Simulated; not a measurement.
# CdF2/Li2S: short-period superlattices, part 2 of 5

How do the layer thicknesses change the gap of CdF2/Li2S? The crystals are CdF2 fluorite(111) and Li2S fluorite(111), on a common net of side 3.96 Å (+2.0 % and -1.9 % against typed lattice constants near PBE's). Layer spacings come from each crystal relaxed along the normal on that net, and the joins take bond lengths estimated from both crystals. The stacks are then relaxed. The first steps treat the bulk crystals alone.

PBE DFT, plane waves, PAW files (the session's first sound run).

So far, gap on path (eV): step 3 (band edges, strain 0.0201, crystal CdF2 fluorite(111)) 2.88.

**4. Relaxing along the normal, strain -0.0192, crystal Li2S fluorite(111)**

System of this step: Li2S. It takes space group R-3m (No. 166, trigonal). Conventional cell: a = 3.960 Å, b = 3.960 Å, c = 10.023 Å, α = 90.00°, β = 90.00°, γ = 120.00°. Nearest to Li lie 4 S at 2.43 to 2.51 Å. S has 8 Li at 2.43 to 2.51 Å nearest. Farther neighbours and most contacts between anions are not listed.

The crystal is held to the common net and relaxed along the normal.

The input, input.yaml:

```yaml
crystal:
  lattice:
    - [3.96, 0.0, 0.0]
    - [-1.98, 3.429460599, 0.0]
    - [0.0, 0.0, 10.0230316221]
  atoms:
    - { symbol: Li, position: [0.0, 0.0, 0.0] }
    - { symbol: S, position: [0.3333333333, 0.6666666667, 0.0833333333] }
    - { symbol: Li, position: [0.6666666667, 0.3333333333, 0.1666666667] }
    - { symbol: Li, position: [0.3333333333, 0.6666666667, 0.3333333333] }
    - { symbol: S, position: [0.6666666667, 0.3333333333, 0.4166666667] }
    - { symbol: Li, position: [0.0, 0.0, 0.5] }
    - { symbol: Li, position: [0.6666666667, 0.3333333333, 0.6666666667] }
    - { symbol: S, position: [0.0, 0.0, 0.75] }
    - { symbol: Li, position: [0.3333333333, 0.6666666667, 0.8333333333] }
kpoints:
  mp_grid: { grid: [8, 8, 4] }
scf:
  occupations: { method: fixed }
  max_iter: 120
hamiltonian:
  xc: pbe
output: {}
relax:
  f_tol: 0.01
  max_steps: 40
  cell: { fix: [a, b, angles] }
```

Launch:

```console
> dft run input.yaml --threads 4 --pin off --max-ram 10240MiB --backend cpu --events-out ev --progress --plain --runs-dir out
```

Numbers of over 12 decimals in the logs are rounded to 6 here.

What it wrote:

```text
[...]
Crystal: 9 atoms, lattice volume = 136.119 Å³
Basis set: ecut = 420 eV, 2685 PW (Γ), exchange–correlation on 54×54×144 points (8 copies of the dense FFT grid, shifted against one another)
Bands: 27, of which v1, the nominal top of the filled ones, is band 18 counted from 1 (17 counted from 0)
Symmetry: 36 space group operations
[...]
k-points: 35 of 256
[...]
SCF iter   1: F=—  HF=-3946.488059 eV  |F-HF|=—  |Δ(HF+E_count)|=         —  Δρ=2.65e-4  dr2=5.64e-5  ethr=1.77e-3  ⟨swp⟩=4.9  Hψ=3768  notcnv=0  defer=196
[...]
SCF iter   6: F=-3946.486552 eV  HF=-3946.486552 eV  |F-HF|=7.69e-10  |Δ(HF+E_count)|=   7.58e-9  Δρ=4.58e-7  dr2=4.17e-10  ethr=1.98e-10  ⟨swp⟩=2.0  Hψ=2908  notcnv=0
SCF 1 converged in 6 iterations: F = -3946.486552 eV  dr2 = 4.17e-10
[...]
relax step   1: F+E_penalty+E_count = -3946.48655233 eV  Δ(F+E_penalty+E_count) = +0.000e0 eV  max|allowed force component| = 3.826e-2 eV/Å  Δτ_max = 0.0000 Å  P = +1.048 GPa  Ω = 136.119 Å³  fix = [a, b, alpha, beta, gamma]  reactions: a +1.850, b +1.850 GPa  (6 SCF iters, dr2 threshold 1.00e-7 eV, accepted)
Crystal: 9 atoms, lattice volume = 135.713 Å³
Basis set: ecut = 420 eV, 2661 PW (Γ), exchange–correlation on 54×54×144 points (8 copies of the dense FFT grid, shifted against one another)
[...]
SCF iter   4: F=-3946.488572 eV  HF=-3946.488572 eV  |F-HF|=2.27e-8  |Δ(HF+E_count)|=   7.68e-7  Δρ=9.02e-6  dr2=1.33e-7  ethr=2.15e-9  ⟨swp⟩=4.0  Hψ=2455  notcnv=0
SCF 2 converged in 4 iterations: F = -3946.488572 eV  dr2 = 1.33e-7
relax step   2: F+E_penalty+E_count = -3946.48857176 eV  Δ(F+E_penalty+E_count) = -2.019e-3 eV  max|allowed force component| = 1.584e-2 eV/Å  Δτ_max = 0.0058 Å  P = +1.157 GPa  Ω = 135.713 Å³  energy of the carried Pulay correction = +6.110e-6 eV  fix = [a, b, alpha, beta, gamma]  reactions: a +1.876, b +1.876 GPa  (4 SCF iters, dr2 threshold 7.76e-7 eV, accepted)
Crystal: 9 atoms, lattice volume = 135.261 Å³
Basis set: ecut = 420 eV, 2637 PW (Γ), exchange–correlation on 54×54×144 points (8 copies of the dense FFT grid, shifted against one another)
[...]
SCF iter   4: F=-3946.489108 eV  HF=-3946.489108 eV  |F-HF|=6.07e-9  |Δ(HF+E_count)|=   6.79e-7  Δρ=7.33e-6  dr2=1.00e-7  ethr=5.45e-10  ⟨swp⟩=4.6  Hψ=2556  notcnv=0
SCF 3 converged in 4 iterations: F = -3946.489108 eV  dr2 = 1.00e-7
relax step   3: F+E_penalty+E_count = -3946.48910773 eV  Δ(F+E_penalty+E_count) = -5.360e-4 eV  max|allowed force component| = 3.554e-4 eV/Å  Δτ_max = 0.0036 Å  P = +1.293 GPa  Ω = 135.261 Å³  energy of the carried Pulay correction = +1.292e-5 eV  fix = [a, b, alpha, beta, gamma]  reactions: a +1.923, b +1.923 GPa  (4 SCF iters, dr2 threshold 1.96e-7 eV, accepted)
[...]
SCF iter   5: F=-3946.489095 eV  HF=-3946.489095 eV  |F-HF|=2.91e-11  |Δ(HF+E_count)|=  2.56e-10  Δρ=1.14e-7  dr2=7.09e-12  ethr=1.00e-12  ⟨swp⟩=4.0  Hψ=2727  notcnv=0
SCF 4 converged in 5 iterations: F = -3946.489095 eV  dr2 = 7.09e-12
relax step   4: F+E_penalty+E_count = -3946.48909456 eV  Δ(F+E_penalty+E_count) = +1.317e-5 eV  max|allowed force component| = 3.521e-4 eV/Å  Δτ_max = 0.0000 Å  P = +1.293 GPa  Ω = 135.261 Å³  fix = [a, b, alpha, beta, gamma]  reactions: a +1.923, b +1.923 GPa  stress off target by 3.17e-2 GPa on what of the cell is left free  SCF on the basis re-selected at this cell (its energy is not comparable with the rows above)  (5 SCF iters)
[...]
SCF converged after 5 iterations
Free energy (F): -3946.489095 eV
[...]
Internal energy: -3946.489095 eV  (E = F + TS)
E sigma→0 (E₀):  -3946.489095 eV
Fermi energy:    2.556998 eV
[...]
--- Forces (eV/Å), atoms counted from 1 ---
  atom   1  Li     0.00000000    -0.00000000    -0.00035214
  atom   2  S      0.00000000     0.00000000     0.00000000
  atom   3  Li     0.00000000     0.00000000     0.00035214
  atom   4  Li    -0.00000000    -0.00000000    -0.00035214
  atom   5  S      0.00000000     0.00000000     0.00000000
  atom   6  Li    -0.00000000     0.00000000     0.00035214
  atom   7  Li     0.00000000    -0.00000000    -0.00035214
  atom   8  S      0.00000000     0.00000000    -0.00000000
  atom   9  Li     0.00000000     0.00000000     0.00035214
  max |Σ_I F_I| component: 2.47e-17 eV/Å
--- Stress (GPa, compression-positive) ---
        1.923152       0.000000      -0.000000
        0.000000       1.923152      -0.000000
        0.000000      -0.000000       0.031736
  P = ⅓ Tr σ = 1.2927 GPa (12.927 kbar)
--- Relaxed structure (3 steps of the walk, 3 accepted, 1 SCFs on fresh bases) ---
[...]
cell:  # Å, volume = 135.2614 Å³
    - [3.960000, 0, 0]
    - [-1.980000, 3.429461, 0]
    - [0, 0, 9.959855]
  atoms:
    - { symbol: Li, position: [0, 0, -0.000938496] }
    - { symbol: S, position: [0.333333, 0.666667, 0.083333] }
    - { symbol: Li, position: [0.666667, 0.333333, 0.167605] }
    - { symbol: Li, position: [0.333333, 0.666667, 0.332395] }
    - { symbol: S, position: [0.666667, 0.333333, 0.416667] }
    - { symbol: Li, position: [0, 0, 0.500938] }
    - { symbol: Li, position: [0.666667, 0.333333, 0.665728] }
    - { symbol: S, position: [0, 0, 0.750000] }
    - { symbol: Li, position: [0.333333, 0.666667, 0.834272] }
```

The job ended after 4 s (4 threads of Intel Xeon Platinum 8488C (Sapphire Rapids), shared host; peak memory 0.53 GiB).

The steps of the relaxation:

| step | energy less that of the first step (eV) | largest force component (eV/Å) | pressure (GPa) | volume (Å³) |
| --- | --- | --- | --- | --- |
| 1 | 0.0000 | 0.0383 | 1.05 | 136.12 |
| 2 | -0.0020 | 0.0158 | 1.16 | 135.71 |
| 3 | -0.0026 | 0.0004 | 1.29 | 135.26 |
| 4* | -0.0025 | 0.0004 | 1.29 | 135.26 |

Relaxation steps marked * repeat the geometry before them on a plane-wave basis chosen anew for their cell, so energy and pressure can jump there.

The run keeps the 36 symmetry operations that it works with, so distortions that break them were not tested.

| conventional cell, symmetrised | before | after | change |
| --- | --- | --- | --- |
| a (Å) | 3.960 | 3.960 | +0.0 % |
| b (Å) | 3.960 | 3.960 | +0.0 % |
| c (Å) | 10.023 | 9.960 | -0.6 % |
| volume (Å³/atom) | 15.12 | 15.03 | -0.6 % |

The relaxed structure:

```cif
data_structure
_symmetry_space_group_name_H-M 'P 1'
_symmetry_Int_Tables_number 1
_cell_length_a 3.9600
_cell_length_b 3.9600
_cell_length_c 9.9599
_cell_angle_alpha 90.000
_cell_angle_beta 90.000
_cell_angle_gamma 120.000
_cell_volume 135.26
loop_
_atom_site_label
_atom_site_type_symbol
_atom_site_fract_x
_atom_site_fract_y
_atom_site_fract_z
_atom_site_occupancy
Li1 Li 0.00000 0.00000 0.99906 1
S2 S 0.33333 0.66667 0.08333 1
Li3 Li 0.66667 0.33333 0.16761 1
Li4 Li 0.33333 0.66667 0.33239 1
S5 S 0.66667 0.33333 0.41667 1
Li6 Li 0.00000 0.00000 0.50094 1
Li7 Li 0.66667 0.33333 0.66573 1
S8 S 0.00000 0.00000 0.75000 1
Li9 Li 0.33333 0.66667 0.83427 1
```

Numbers from this step:

| Quantity | Value |
| --- | --- |
| free energy | -3946.4891 eV |
| Fermi energy | 2.557 eV |
| pressure | 1.293 GPa |

The relaxation ends with a largest force component of 3.5e-4 eV/Å.

**5. Band edges, strain -0.0192, crystal Li2S fluorite(111)**

The band edges of the next crystal.

The input, input.yaml:

```yaml
crystal:
  lattice:
    - [3.96, 0.0, 0.0]
    - [-1.98, 3.429460599, 0.0]
    - [0.0, 0.0, 9.9598552489]
  atoms:
    - { symbol: Li, position: [0.0, 0.0, -0.000938496] }
    - { symbol: S, position: [0.3333333333, 0.6666666667, 0.0833333333] }
    - { symbol: Li, position: [0.6666666667, 0.3333333333, 0.1676051627] }
    - { symbol: Li, position: [0.3333333333, 0.6666666667, 0.3323948373] }
    - { symbol: S, position: [0.6666666667, 0.3333333333, 0.4166666667] }
    - { symbol: Li, position: [0.0, 0.0, 0.500938496] }
    - { symbol: Li, position: [0.6666666667, 0.3333333333, 0.6657281706] }
    - { symbol: S, position: [0.0, 0.0, 0.75] }
    - { symbol: Li, position: [0.3333333333, 0.6666666667, 0.8342718294] }
kpoints:
  mp_grid: { grid: [8, 8, 4] }
  band_path: { path: [VBM, CBM], npoints: 24 }
scf:
  occupations: { method: fixed }
  max_iter: 120
hamiltonian:
  xc: pbe
output:
  eigenvalues: true
checkpoint:
  write: Li2S.run
  compress: false
  write_wavefunctions: false
```

What it wrote:

```text
[...]
Crystal: 9 atoms, lattice volume = 135.261 Å³
Basis set: ecut = 420 eV, 2637 PW (Γ)
Bands: 27, of which v1, the nominal top of the filled ones, is band 18 counted from 1 (17 counted from 0)
Symmetry: 36 space group operations
[...]
k-points: 35 of 256
[...]
SCF iter   1: F=—  HF=-3946.490770 eV  |F-HF|=—  |Δ(HF+E_count)|=         —  Δρ=2.56e-4  dr2=4.84e-5  ethr=1.77e-3  ⟨swp⟩=4.9  Hψ=3778  notcnv=0  defer=201
[...]
SCF iter   6: F=-3946.489039 eV  HF=-3946.489039 eV  |F-HF|=5.31e-10  |Δ(HF+E_count)|=  2.02e-10  Δρ=5.85e-7  dr2=5.46e-10  ethr=2.05e-10  ⟨swp⟩=7.5  Hψ=4810  notcnv=0
SCF 1 converged in 6 iterations: F = -3946.489039 eV  dr2 = 5.46e-10
[...]
SCF converged after 6 iterations
Free energy (F): -3946.489039 eV
[...]
Internal energy: -3946.489039 eV  (E = F + TS)
E sigma→0 (E₀):  -3946.489039 eV
Fermi energy:    2.556974 eV
[...]
--- Band table (eV; the first three rows and the last of 35) ---
  k-point 0: bands = [... 14 lower, 2.1795, 2.4536, 2.5570, 2.5570, 6.8946, 8.4451, 8.4451, 8.5755, ... 5 higher]
  k-point 1: bands = [... 14 lower, 2.2937, 2.2937, 2.5184, 2.5184, 7.1462, 8.0890, 8.6942, 8.7227, ... 5 higher]
  k-point 2: bands = [... 14 lower, 2.4187, 2.4187, 2.4187, 2.4187, 7.6421, 7.6421, 8.7865, 9.1760, ... 5 higher]
  k-point 34: bands = [... 14 lower, 1.1584, 1.1584, 1.2104, 1.5608, 7.8752, 7.8752, 8.3669, 9.1203, ... 5 higher]
```

It took 4.4 s on 4 threads; peak memory 0.52 GiB.

This step gave:

```
free energy         : -3946.4890 eV
gap on the k-mesh   : 3.336 eV
gap on path         : 3.336 eV, by band count; negative where bands overlap
edge places on path : 0, 0.9161 1/A along the path
```

Electronic bands along the path, in eV, zero at the Fermi level (highest filled level under fixed occupations); v1 is the highest filled band, c1 the lowest empty one:

| point | v4 | v3 | v2 | v1 | c1 | c2 | c3 | c4 |
| --- | --- | --- | --- | --- | --- | --- | --- | --- |
| VBM | -0.38 | -0.10 | 0.00 | 0.00 | 4.34 | 5.89 | 5.89 | 6.02 |
| halfway | -1.03 | -0.56 | -0.44 | -0.36 | 4.73 | 5.32 | 6.13 | 6.58 |
| CBM | -1.04 | -1.04 | -0.82 | -0.82 | 3.34 | 5.64 | 5.64 | 7.08 |

The searched edges give 3.34 eV, as on the mesh.

[end of part 2 of 5]

[Logs are printed without paths, hosts, clocks, repeated set-up lines and the standing remarks that a program may print on its own settings, such as how far it seeks lower states.]

[Hosts, paths, dates, database ids (printed as entryN), source tags and the programs' standing remarks are cut or masked in the printed files.]
